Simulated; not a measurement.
# BaGeSe3 (model cell, started as cubic perovskite with Ge in the octahedra) under biaxial strain

Aim: how strain in the plane moves the zone-centre modes, gap and dielectric response of BaGeSe3 (model cell, started as cubic perovskite with Ge in the octahedra).

Program: an electronic-structure code. Level of theory: DFT LDA, scalar-relativistic, plane waves, PAW. Results are calculated unless marked as measured.

The structure was built from a prototype and need not be the compound's stable phase.

### 1. Starting point

The structure is cubic, space group Pm-3m (No. 221). Conventional cell: a = 4.920 Å, b = 4.920 Å, c = 4.920 Å, α = 90.00°, β = 90.00°, γ = 90.00°. Ba has 12 Se at 3.48 Å nearest. Nearest to Ge lie 6 Se at 2.46 Å. Nearest to Se lie 2 Ge at 2.46 Å and 4 Ba at 3.48 Å. Farther neighbours and most contacts between anions are not listed.

### 2. Bringing the structure to rest

The cell and atoms are relaxed, since residual forces and stress would shift the frequencies.

input.yaml reads:

```yaml
crystal:
  lattice:
    - [4.9196, 0.0, 0.0]
    - [0.0, 4.9196, 0.0]
    - [0.0, 0.0, 4.9196]
  atoms:
    - { symbol: Ba, position: [0.0, 0.0, 0.0] }
    - { symbol: Ge, position: [0.5, 0.5, 0.5] }
    - { symbol: Se, position: [0.5, 0.5, 0.0] }
    - { symbol: Se, position: [0.5, 0.0, 0.5] }
    - { symbol: Se, position: [0.0, 0.5, 0.5] }
kpoints:
  mp_grid: { grid: [6, 6, 6] }
hamiltonian:
  xc: lda
scf:
  occupations: { method: gaussian, width: 0.1 }
output:
  forces: true
  stress: true
  eigenvalues: true
  write_density: true
  write_potential: true
  elf: true
  volumetric_format: npy
relax:
  adjacent_minimum: "off"
  f_tol: 0.005
  max_steps: 80
  cell: { stress_tol: 0.05 }
```

On the command line:

```bash
> dft run input.yaml --threads 8 --pin off --max-ram 14336MiB --backend cpu --events-out ev --progress --plain --runs-dir out
```

Numbers of over 12 decimals in the logs are rounded to 6 here.

What it wrote:

```text
Engine: dft, aarch64-unknown-linux-gnu
Pseudopotentials: kind: paw
Pseudopotential: Ba, paw, valence charge 10, recommended cutoff 420 eV (normal), Ba.paw
Pseudopotential: Ge, paw, valence charge 14, recommended cutoff 420 eV (normal), Ge.paw
Pseudopotential: Se, paw, valence charge 16, recommended cutoff 420 eV (normal), Se.paw
Functional definition: SPW92
  exchange = slater_x
  correlation = pw_c
Crystal: 5 atoms, lattice volume = 119.066 Å³
Basis set: ecut = 420 eV, 2325 PW (Γ)
Bands: 44, of which v1, the nominal top of the filled ones, is band 36 counted from 1 (35 counted from 0)
Symmetry: 48 space group operations
Space group: Pm-3m (ITA 221), of the structure as read, at distance tolerance 4.9e-5 Å
k-points: 20 of 216
Non-local potential: Ba, projectors of the file, l = 0: 3, l = 1: 2, l = 2: 2, l = 3: 2
Non-local potential: Ge, projectors of the file, l = 0: 2, l = 1: 2, l = 2: 3, l = 3: 1
Non-local potential: Se, projectors of the file, l = 0: 2, l = 1: 2, l = 2: 3, l = 3: 1
PAW form: soft (Blöchl's): semilocal exchange-correlation on the pseudo side does not see the compensation charge
PAW frozen core: Ba, regenerated for the run's functional, and the local potential with it (the file was generated under x = pbe(κ = 0.804, μ = 0.219515), c = pbe(β = 0.066725))
PAW frozen core: Ge, regenerated for the run's functional, and the local potential with it (the file was generated under x = pbe(κ = 0.804, μ = 0.219515), c = pbe(β = 0.066725))
PAW frozen core: Se, regenerated for the run's functional, and the local potential with it (the file was generated under x = pbe(κ = 0.804, μ = 0.219515), c = pbe(β = 0.066725))
PAW one-centre angular grid: Ba, 194 points (default); XC on 64 Gauss nodes
PAW one-centre angular grid: Ge, 590 points (default); XC on 64 Gauss nodes
PAW one-centre angular grid: Se, 590 points (default); XC on 64 Gauss nodes
Initial density: superposition of atomic densities (neutral atoms: chi_scale 0, normalization atom), corrected by the library's trained network
Initial wavefunctions: pseudopotential atomic-orbital guess
Functional: x = slater, c = lda
SCF iter   1: F=—  HF=-26149.130890 eV  |F-HF|=—  |Δ(HF+E_count)|=         —  Δρ=5.57e-3  dr2=2.50e-2  ethr=1.77e-3  ⟨swp⟩=7.8  Hψ=3710  notcnv=0  defer=13
preconditioner: auto → Kerker (q_TF=auto, 2.509 Å⁻¹)  [metal: Δε(μ)=0.034 eV  Ē_g=11.018 eV  σ=0.100 eV  W_gap=0.18  n_scr=26 (ndim 8)  ℏωp=18.6 eV  f_vac=0.005  D(μ)=5.79/eV (n_scr^D=56)]
SCF iter   2: F=—  HF=-26149.124575 eV  |F-HF|=—  |Δ(HF+E_count)|=   6.31e-3  Δρ=3.24e-3  dr2=9.35e-3  ethr=3.47e-5  ⟨swp⟩=1.9  Hψ=1588  notcnv=0  defer=17
SCF iter   3: F=—  HF=-26149.122633 eV  |F-HF|=—  |Δ(HF+E_count)|=   1.94e-3  Δρ=5.56e-4  dr2=4.55e-4  ethr=1.30e-5  ⟨swp⟩=2.0  Hψ=1041  notcnv=0  defer=17
SCF iter   4: F=—  HF=-26149.122567 eV  |F-HF|=—  |Δ(HF+E_count)|=   6.53e-5  Δρ=2.01e-4  dr2=9.60e-5  ethr=6.33e-7  ⟨swp⟩=2.2  Hψ=1416  notcnv=0  defer=17
SCF iter   5: F=—  HF=-26149.122547 eV  |F-HF|=—  |Δ(HF+E_count)|=   2.07e-5  Δρ=8.68e-5  dr2=2.63e-5  ethr=1.33e-7  ⟨swp⟩=2.5  Hψ=1575  notcnv=0  defer=17
SCF iter   6: F=—  HF=-26149.122538 eV  |F-HF|=—  |Δ(HF+E_count)|=   8.55e-6  Δρ=4.61e-5  dr2=8.76e-6  ethr=3.65e-8  ⟨swp⟩=2.0  Hψ=1155  notcnv=0  defer=17
SCF iter   7: F=—  HF=-26149.122535 eV  |F-HF|=—  |Δ(HF+E_count)|=   3.05e-6  Δρ=1.70e-5  dr2=4.30e-7  ethr=1.22e-8  ⟨swp⟩=2.9  Hψ=1572  notcnv=0  defer=17
SCF iter   8: F=-26149.122535 eV  HF=-26149.122535 eV  |F-HF|=6.81e-8  |Δ(HF+E_count)|=   3.98e-7  Δρ=5.97e-6  dr2=7.46e-8  ethr=1.39e-10  ⟨swp⟩=14.7  Hψ=8176  notcnv=0
SCF 1 converged in 8 iterations: F = -26149.122535 eV  dr2 = 7.46e-8
  greatest PAW one-centre occupation: 1.000 electrons in one spin orbital (limit 2), on the Se atom at site 3 (counted from 0), in its partial waves of l = 2
relax step   1: F+E_penalty+E_count = -26149.12253458 eV  Δ(F+E_penalty+E_count) = +0.000e0 eV  max|allowed force component| = 5.469e-30 eV/Å  Δτ_max = 0.0000 Å  P = +4.115 GPa  Ω = 119.066 Å³  (8 SCF iters, dr2 threshold 1.00e-7 eV, accepted)
Crystal: 5 atoms, lattice volume = 126.930 Å³
Basis set: ecut = 420 eV, 2517 PW (Γ)
Initial density: handed on by an earlier stage of this run
Initial wavefunctions: those handed on with the density
iter 1 solved again at ethr=2.65e-5 eV; its pass at ethr=3.10e-3 eV (dr2=1.91e-2 eV) is discarded
SCF iter   1: F=—  HF=-26149.219590 eV  |F-HF|=—  |Δ(HF+E_count)|=         —  Δρ=2.30e-3  dr2=1.91e-2  ethr=2.65e-5  ⟨swp⟩=2.2  Hψ=4794  notcnv=0
preconditioner: auto → Kerker (q_TF=auto, 2.482 Å⁻¹)  [metal: Δε(μ)=0.011 eV  Ē_g=10.806 eV  σ=0.100 eV  W_gap=0.06  n_scr=26 (ndim 8)  ℏωp=18.1 eV  f_vac=0.008  D(μ)=6.35/eV (n_scr^D=56)]
SCF iter   2: F=—  HF=-26149.216521 eV  |F-HF|=—  |Δ(HF+E_count)|=   3.07e-3  Δρ=1.62e-3  dr2=1.17e-2  ethr=2.65e-5  ⟨swp⟩=1.1  Hψ=883  notcnv=0
SCF iter   3: F=—  HF=-26149.212557 eV  |F-HF|=—  |Δ(HF+E_count)|=   3.96e-3  Δρ=4.92e-4  dr2=1.12e-3  ethr=1.62e-5  ⟨swp⟩=2.2  Hψ=1229  notcnv=0
SCF iter   4: F=—  HF=-26149.212181 eV  |F-HF|=—  |Δ(HF+E_count)|=   3.76e-4  Δρ=1.90e-4  dr2=7.43e-5  ethr=1.55e-6  ⟨swp⟩=2.0  Hψ=1315  notcnv=0
SCF iter   5: F=—  HF=-26149.212136 eV  |F-HF|=—  |Δ(HF+E_count)|=   4.58e-5  Δρ=7.12e-5  dr2=9.61e-6  ethr=1.03e-7  ⟨swp⟩=2.0  Hψ=1593  notcnv=0
SCF iter   6: F=—  HF=-26149.212132 eV  |F-HF|=—  |Δ(HF+E_count)|=   4.00e-6  Δρ=2.23e-5  dr2=5.55e-7  ethr=1.33e-8  ⟨swp⟩=2.0  Hψ=1588  notcnv=0
SCF iter   7: F=-26149.212131 eV  HF=-26149.212132 eV  |F-HF|=1.19e-7  |Δ(HF+E_count)|=   2.76e-8  Δρ=4.98e-6  dr2=2.67e-8  ethr=6.94e-10  ⟨swp⟩=13.3  Hψ=8717  notcnv=0
SCF 2 converged in 7 iterations: F = -26149.212131 eV  dr2 = 2.67e-8
relax step   2: F+E_penalty+E_count = -26149.21213146 eV  Δ(F+E_penalty+E_count) = -8.960e-2 eV  max|allowed force component| = 1.325e-29 eV/Å  Δτ_max = 0.0000 Å  P = -0.162 GPa  Ω = 126.930 Å³  energy of the carried Pulay correction = -1.218e-3 eV  (7 SCF iters, dr2 threshold 5.00e-7 eV, accepted)
Crystal: 5 atoms, lattice volume = 126.613 Å³
iter 1 solved again at ethr=4.86e-8 eV; its pass at ethr=3.10e-3 eV (dr2=3.50e-5 eV) is discarded
SCF iter   1: F=—  HF=-26149.212369 eV  |F-HF|=—  |Δ(HF+E_count)|=         —  Δρ=9.11e-5  dr2=3.14e-5  ethr=4.86e-8  ⟨swp⟩=2.9  Hψ=4151  notcnv=0
preconditioner: auto → Kerker (q_TF=auto, 2.483 Å⁻¹)  [metal: Δε(μ)=0.011 eV  Ē_g=10.787 eV  σ=0.100 eV  W_gap=0.06  n_scr=26 (ndim 8)  ℏωp=18.1 eV  f_vac=0.005  D(μ)=6.09/eV (n_scr^D=56)]
SCF iter   2: F=—  HF=-26149.212364 eV  |F-HF|=—  |Δ(HF+E_count)|=   5.11e-6  Δρ=6.37e-5  dr2=1.90e-5  ethr=4.36e-8  ⟨swp⟩=1.0  Hψ=880  notcnv=0
SCF iter   3: F=—  HF=-26149.212357 eV  |F-HF|=—  |Δ(HF+E_count)|=   6.78e-6  Δρ=1.79e-5  dr2=6.32e-7  ethr=2.63e-8  ⟨swp⟩=2.0  Hψ=1247  notcnv=0
SCF iter   4: F=—  HF=-26149.212356 eV  |F-HF|=—  |Δ(HF+E_count)|=   3.72e-7  Δρ=1.20e-5  dr2=1.87e-7  ethr=8.77e-10  ⟨swp⟩=2.0  Hψ=1585  notcnv=0
SCF iter   5: F=-26149.212356 eV  HF=-26149.212356 eV  |F-HF|=6.65e-9  |Δ(HF+E_count)|=   6.93e-8  Δρ=2.27e-6  dr2=1.16e-8  ethr=9.10e-11  ⟨swp⟩=10.2  Hψ=6638  notcnv=0
SCF 3 converged in 5 iterations: F = -26149.212356 eV  dr2 = 1.16e-8
  greatest PAW one-centre occupation: 1.000 electrons in one spin orbital (limit 2), on the Se atom at site 2 (counted from 0), in its partial waves of l = 2
relax step   3: F+E_penalty+E_count = -26149.21235630 eV  Δ(F+E_penalty+E_count) = -2.248e-4 eV  max|allowed force component| = 7.152e-30 eV/Å  Δτ_max = 0.0000 Å  P = -0.017 GPa  Ω = 126.613 Å³  energy of the carried Pulay correction = -1.170e-3 eV  (5 SCF iters, dr2 threshold 6.55e-8 eV, accepted)
Initial wavefunctions: pseudopotential atomic-orbital guess (no wavefunctions were taken with the density)
iter 1 solved again at ethr=8.49e-7 eV; its pass at ethr=3.10e-3 eV (dr2=6.12e-4 eV) is discarded
SCF iter   1: F=—  HF=-26149.212299 eV  |F-HF|=—  |Δ(HF+E_count)|=         —  Δρ=1.05e-3  dr2=2.95e-5  ethr=8.49e-7  ⟨swp⟩=2.5  Hψ=5568  notcnv=0
preconditioner: auto → Kerker (q_TF=auto, 2.483 Å⁻¹)  [metal: Δε(μ)=0.011 eV  Ē_g=10.788 eV  σ=0.100 eV  W_gap=0.06  n_scr=26 (ndim 8)  ℏωp=18.1 eV  f_vac=0.005  D(μ)=6.10/eV (n_scr^D=56)]
SCF iter   2: F=—  HF=-26149.213192 eV  |F-HF|=—  |Δ(HF+E_count)|=   8.93e-4  Δρ=5.33e-4  dr2=7.86e-6  ethr=4.09e-8  ⟨swp⟩=1.9  Hψ=1171  notcnv=0
SCF iter   3: F=—  HF=-26149.213499 eV  |F-HF|=—  |Δ(HF+E_count)|=   3.07e-4  Δρ=4.77e-5  dr2=9.37e-8  ethr=1.09e-8  ⟨swp⟩=1.9  Hψ=1491  notcnv=0
SCF iter   4: F=—  HF=-26149.213501 eV  |F-HF|=—  |Δ(HF+E_count)|=   2.32e-6  Δρ=2.15e-6  dr2=3.20e-9  ethr=1.30e-10  ⟨swp⟩=2.3  Hψ=1618  notcnv=0
SCF iter   5: F=—  HF=-26149.213501 eV  |F-HF|=—  |Δ(HF+E_count)|=   1.63e-9  Δρ=8.65e-7  dr2=9.27e-10  ethr=4.44e-12  ⟨swp⟩=2.9  Hψ=1771  notcnv=0
SCF iter   6: F=—  HF=-26149.213501 eV  |F-HF|=—  |Δ(HF+E_count)|=  4.55e-10  Δρ=2.02e-7  dr2=5.96e-11  ethr=1.29e-12  ⟨swp⟩=2.0  Hψ=1599  notcnv=0
SCF iter   7: F=-26149.213501 eV  HF=-26149.213501 eV  |F-HF|=1.46e-11  |Δ(HF+E_count)|=  3.64e-11  Δρ=4.27e-8  dr2=5.62e-12  ethr=1.00e-12  ⟨swp⟩=7.2  Hψ=4358  notcnv=0
SCF 4 converged in 7 iterations: F = -26149.213501 eV  dr2 = 5.62e-12
relax step   4: F+E_penalty+E_count = -26149.21350098 eV  Δ(F+E_penalty+E_count) = -1.145e-3 eV  max|allowed force component| = 2.761e-30 eV/Å  Δτ_max = 0.0000 Å  P = -0.018 GPa  Ω = 126.613 Å³  stress off target by 1.85e-2 GPa  SCF on the basis re-selected at this cell (its energy is not comparable with the rows above)  (7 SCF iters)
basis re-selected at this cell: Δ(F+E_penalty+E_count) = -1.145e-3 eV, ΔP = -0.001 GPa vs the last step (what re-selecting the basis moved, of the pressure what is left beyond the Pulay correction that the steps carried, after the strain that the cell walked since its last selection, with what the two solves' SCF thresholds leave and, on support functions, any second-order correction that the steps lacked; it is no m [...]
SCF converged after 7 iterations
Free energy (F): -26149.213501 eV
Harris-Foulkes:  -26149.213501 eV  (|F-HF|=1.46e-11)
Internal energy: -26149.183009 eV  (E = F + TS)
E sigma→0 (E₀):  -26149.198255 eV
Entropy (-TS):   -0.030492 eV (-6.098 meV/atom)
Fermi energy:    8.774103 eV
--- Per-component energies (eV) ---
  E_band       = -1283.186257
  E_kinetic    = 640.998361
  E_local      = -10690.808941  (includes V_loc(G=0)·N_el)
  E_nonlocal   = -1287.311840
  E_hartree    = 5132.937981
  E_xc         = -555.541505
  E_vxc        = -499.873146  (∫ρ·V_xc dr)
  E_paw        = -12478.192657  (= ΣΔE_a)
  E_vpaw       = 287.934974  (= ΣTr[D̂ρ^β])
  E_aug_tail   = -0.001625  (compensation charges beyond the density's cutoff)
  E_ewald      = -6920.105711
  E_core_change = 8.842929  (= ΣΔE_core)
  E_smearing   = -0.030492  (= −TS)
  E_closure    = -0.000000  (closes the sum)
  Σ components = -26149.213501   (vs F -26149.213501, Δ=0.00e0)
--- Forces (eV/Å), atoms counted from 1 ---
  atom   1  Ba    -0.00000000     0.00000000     0.00000000
  atom   2  Ge    -0.00000000    -0.00000000    -0.00000000
  atom   3  Se     0.00000000     0.00000000    -0.00000000
  atom   4  Se     0.00000000     0.00000000    -0.00000000
  atom   5  Se     0.00000000     0.00000000     0.00000000
  max |Σ_I F_I| component: 2.24e-30 eV/Å
--- Stress (GPa, compression-positive) ---
       -0.018497      -0.000000      -0.000000
       -0.000000      -0.018497      -0.000000
       -0.000000      -0.000000      -0.018497
  P = ⅓ Tr σ = -0.0185 GPa (-0.185 kbar)
--- Band table (eV; the first three rows and the last of 20) ---
  k-point 0: bands = [... 32 lower, 7.8075, 7.8075, 8.4146, 8.4146, 8.4146, 11.3232, 11.3232, 12.0231, ... 4 higher]
  k-point 1: bands = [... 32 lower, 7.6125, 7.6125, 8.1461, 8.2444, 8.2444, 11.6165, 11.9154, 12.1373, ... 4 higher]
  k-point 2: bands = [... 32 lower, 7.2897, 7.2897, 7.9377, 7.9377, 8.3835, 12.2780, 12.4370, 13.1277, ... 4 higher]
  k-point 19: bands = [... 32 lower, 8.0148, 9.3015, 9.3015, 9.3015, 10.6570, 10.6570, 10.6570, 12.4688, ... 4 higher]
--- Relaxed structure (3 steps of the walk, 3 accepted, 1 SCFs on fresh bases) ---
  F+E_penalty+E_count = -26149.21350098 eV   max|allowed force component| = 2.761e-30 eV/Å   (the final SCF, on the basis selected at the relaxed cell)
  cell:  # Å, volume = 126.6133 Å³
    - [5.021418, 0, 0]
    - [0, 5.021418, 0.0]
    - [0, 0.0, 5.021418]
  atoms:
    - { symbol: Ba, position: [0, 0, 0] }
    - { symbol: Ge, position: [0.5, 0.5, 0.5] }
    - { symbol: Se, position: [0.5, 0.5, 0] }
    - { symbol: Se, position: [0.5, 0, 0.5] }
    - { symbol: Se, position: [0, 0.5, 0.5] }
```

It took 19 s on 8 threads of Arm Neoverse N1, shared host; peak memory 0.64 GiB; 71 s of CPU time.

Relaxation path:

```csv
step,energy less that of the first step (eV),largest force component (eV/Å),pressure (GPa),volume (Å³)
1,0.0000,0.0000,4.11,119.07
2,-0.0896,0.0000,-0.16,126.93
3,-0.0898,0.0000,-0.02,126.61
4*,-0.0910,0.0000,-0.02,126.61
```

Relaxation steps marked * repeat the geometry before them on a plane-wave basis chosen anew for their cell, so energy and pressure can jump there.

The run keeps the 48 symmetry operations that it works with, so distortions that break them were not tested.

```csv
"conventional cell, symmetrised",before,after,change
a (Å),4.920,5.021,+2.1 %
b (Å),4.920,5.021,+2.1 %
c (Å),4.920,5.021,+2.1 %
volume (Å³/atom),23.81,25.32,+6.3 %
```

This step gave:

| Item | Value |
| --- | --- |
| pressure | -0.01850 GPa |
| volume per atom | 25.32 Å³ |
| gap on the k-mesh | 0 eV |

ELF in the ac plane at fractional y = 0.500, with atoms of Ge and Se within 0.2 Å of it. It is the smooth field of the valence electrons, not physical close to the nuclei.

Ten even steps from '_' (0.03) to '@' (0.81), each cell a mean:
```
____--##@@@@++--##@@@@++..__
......==##@@%%%%%%%%**::__..
**==....==**%%%%##++::..::++
@@%%==..::==****++--..::**@@
@@@@##==--========----++%%@@
**%%%%**==--....::==++##%%##
..++%%##++--____..==**%%%%--
--##%%##++--____..==**%%%%++
@@@@%%++====------====**@@@@
@@@@**::::==++++==--::==##@@
%%**::..::++####**==....==##
--::..::**%%%%%%%%##==....--
____::**@@@@##++%%@@%%==..__
____--%%@@@@--..**@@@@**..__
```
Columns run along a (5.0 Å), rows up along c (5.0 Å). Atoms in or near the plane, at fractional coordinates: Ge at (0.50, 0.50), Se at (0.50, 0.00), Se at (0.00, 0.50).

Electrostatic potential energy in the ac plane at fractional y = 0.500, with atoms of Ge and Se within 0.2 Å of it. With pseudopotentials it is smooth inside the atoms' cores, unlike the true potential.

Ten even steps from '_' (-29 eV) to '@' (13 eV), each cell a mean:
```
@@@@@@@@##==**##++++%%@@@@@@
@@@@@@@@%%++======##@@@@@@@@
@@@@@@@@@@%%****##%%@@@@@@@@
%%%%@@@@@@%%####%%@@@@@@@@%%
==++%%@@%%**==--++##@@%%##++
**==++%%##--____..++%%##==++
##++==##**..______--##**==##
##++==##**::______==##**==**
====##%%%%++::..--**%%%%++==
**##@@@@@@%%****##%%@@@@%%##
@@@@@@@@@@%%####%%@@@@@@@@@@
@@@@@@@@@@##====++%%@@@@@@@@
@@@@@@@@##==++++==++%%@@@@@@
@@@@@@@@**==####**==%%@@@@@@
```
Columns run along a (5.0 Å; values clipped at the 3rd and 97th percentile), rows up along c (5.0 Å). Atoms in or near the plane, at fractional coordinates: Ge at (0.50, 0.50), Se at (0.50, 0.00), Se at (0.00, 0.50).

Valence density in the ac plane at fractional y = 0.500, with atoms of Ge and Se within 0.2 Å of it. It is the smooth field of the valence electrons, not physical close to the nuclei.

Values in e/Å³, 14 rows by 14 columns, each cell a mean:
```
 0  0  0  0  1  2 12 20  6  1  0  0  0  0
 0  0  0  0  0  1  2  3  1  1  0  0  0  0
 0  0  0  0  0  0  1  1  0  0  0  0  0  0
 0  0  0  0  0  0  0  0  0  0  0  0  0  0
 1  1  0  0  0  0  1  1  1  0  0  0  1  1
 9  3  1  0  0  1  5  8  2  1  0  0  1  6
34  9  1  1  1  2 21 40  8  1  0  1  3 20
20  6  1  0  0  2 12 21  5  1  0  1  2 12
 3  1  1  0  0  1  2  2  1  0  0  0  1  2
 1  0  0  0  0  0  0  1  0  0  0  0  0  1
 0  0  0  0  0  0  0  1  0  0  0  0  0  0
 0  0  0  0  0  1  1  1  1  0  0  0  0  0
 0  0  0  0  0  1  6  9  3  1  0  0  0  0
 0  0  0  0  1  3 20 34  9  1  0  0  0  0
```
Columns run along a (5.0 Å), rows up along c (5.0 Å). Atoms in or near the plane, at fractional coordinates: Ge at (0.50, 0.50), Se at (0.50, 0.00), Se at (0.00, 0.50).

In this step the volume went from 23.81 to 25.32 Å³/atom.

### 3. Relaxing to small forces for the phonons

Phonons need a cell at rest on their own settings, so the relaxation is repeated with tight tolerances on forces and stress on the k mesh and occupations of the first response run.

input.yaml reads:

```yaml
crystal:
  lattice:
    - [5.0214181767, 0.0, 0.0]
    - [0.0, 5.0214181767, 0.0]
    - [0.0, 0.0, 5.0214181767]
  atoms:
    - { symbol: Ba, position: [0.0, 0.0, 0.0] }
    - { symbol: Ge, position: [0.5, 0.5, 0.5] }
    - { symbol: Se, position: [0.5, 0.5, 0.0] }
    - { symbol: Se, position: [0.5, 0.0, 0.5] }
    - { symbol: Se, position: [0.0, 0.5, 0.5] }
kpoints:
  mp_grid: { grid: [6, 6, 6] }
hamiltonian:
  xc: lda
scf:
  occupations: { method: methfessel_paxton, width: 0.15 }
output:
  forces: true
  stress: true
  eigenvalues: true
relax:
  adjacent_minimum: "off"
  f_tol: 0.001
  max_steps: 60
  cell: { stress_tol: 0.01 }
```

What it wrote:

```text
[...]
Crystal: 5 atoms, lattice volume = 126.613 Å³
Basis set: ecut = 420 eV, 2517 PW (Γ)
Bands: 44, of which v1, the nominal top of the filled ones, is band 36 counted from 1 (35 counted from 0)
Symmetry: 48 space group operations
[...]
k-points: 20 of 216
[...]
--- Relaxed structure (2 steps of the walk, 2 accepted, 1 SCFs on fresh bases) ---
[...]
cell:  # Å, volume = 126.5466 Å³
    - [5.020537, 0.0, 0]
    - [0.0, 5.020537, 0]
    - [0, 0, 5.020537]
  atoms:
    - { symbol: Ba, position: [0, 0, 0] }
    - { symbol: Ge, position: [0.5, 0.5, 0.5] }
    - { symbol: Se, position: [0.5, 0.5, 0] }
    - { symbol: Se, position: [0.5, 0, 0.5] }
    - { symbol: Se, position: [0, 0.5, 0.5] }
[key lines of the parts left out:]
SCF converged after 9 iterations
Free energy (F): -26149.200997 eV
Fermi energy:    8.780388 eV
P = ⅓ Tr σ = 0.0020 GPa (0.020 kbar)
```

It took 16 s on 8 threads; peak memory 0.64 GiB.

Little changed from the start: no atom moved by 0.005 Å and no cell edge by 0.1 %.

Numbers from this step:

```
pressure        : 0.001989 GPa
volume per atom : 25.31 Å³
```

The forces vanish by symmetry and the pressure is 0.002 GPa, within the tolerances set. The cell now holds 25.31 Å³/atom.

(Continued in part 2 of 3.)

[Logs are printed without paths, hosts, clocks, repeated set-up lines and the standing remarks that a program may print on its own settings, such as how far it seeks lower states.]

[Hosts, paths, dates, database ids (printed as entryN), source tags and the programs' standing remarks are cut or masked in the printed files.]
